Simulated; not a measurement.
## Ga2O2 bilayer, AB: dipole of the cell against applied field, fitted and tested on a withheld row

System: Ga2O2 bilayer, AB, 4 O and 4 Ga in the cell. Cell as run: a = 3.031, b = 3.031, c = 28.180 Å, angles 90.0, 90.0, 120.0°, 8 atoms. From the study “Ga2O2 bilayer (AB) in a perpendicular field”.

Method: plane-wave DFT, LDA, built-in PAW; response to a field along the normal, atoms held. The program's warnings: xc potential rough in thin density. Semilocal functionals give gaps that are too small, and excitons are not included. The field series itself is without spin-orbit coupling.

The table, with one value held back:

```csv
applied field (V/Å),dipole of the cell (e·Å)
-0.2,?
-0.1,-0.0509
0,-0.0080
0.1,0.0349
0.2,0.0778
0.35,0.1423
```

Choose a law, fit it, and give the withheld dipole of the cell (applied field = -0.2 V/Å).

**Law.** In a weak field the induced dipole is proportional to the field, so the points should lie on a straight line whose intercept is the permanent dipole. In symbols, p = c0 + c1 F, with dipole of the cell in e·Å.

**Fit.** Least squares on 5 rows: the means are 0.11 for F and 0.03922 for the value; the sums about the means are Sxx = 0.122 and Sxy = 0.052374. So c1 = Sxy/Sxx = 0.429295 and c0 = 0.03922 − c1 × 0.11 = -0.0080025.

```csv
applied field (V/Å),computed,fit,computed − fit
-0.1,-0.0509,-0.05093,0.00003
0,-0.0080,-0.00800,0.00000
0.1,0.0349,0.03493,-0.00003
0.2,0.0778,0.07786,-0.00006
0.35,0.1423,0.14225,0.00005
```

The slope, 0.429 e Å²/V, is the response of the cell; times 14.40 eV Å it is a polarisability volume α of 6.18 Å³. Over the cell's area of 7.957 Å², 4πα/A = 9.76 Å, which in a slab model is d (1 − 1/ε).

**Prediction.** At applied field = -0.2 V/Å the law predicts -0.09386 e·Å. The computed value is -0.0937 e·Å, 0.00016 above the prediction (0.2 % of it). The row lies beyond the fitted rows, so this is an extrapolation. The miss is 4.2 times the rms residual of the fit, 0.00004.

Wall times in the study that this comes from, which may hold more runs than are used here (LDA, GaO, 8 atoms, k-mesh 18×18×1, cutoff 420 eV), all on 4 threads of Intel Xeon Platinum 8488C (Sapphire Rapids), shared host:

| run | runs | wall time |
| --- | --- | --- |
| SCF, bands and DOS | 2 | 30 to 31 s each |
| SCF and bands | 4 | 15 to 16 s each |

[Logs are printed without paths, hosts, clocks, repeated set-up lines and the standing remarks that a program may print on its own settings, such as how far it seeks lower states.]

[Hosts, paths, dates, database ids (printed as entryN), source tags and the programs' standing remarks are cut or masked in the printed files.]

[Maps of the electrostatic potential energy from the program leave out the sawtooth potential of an applied field or a dipole correction, so their vacuum need not be flat; planar profiles and work functions include it.]
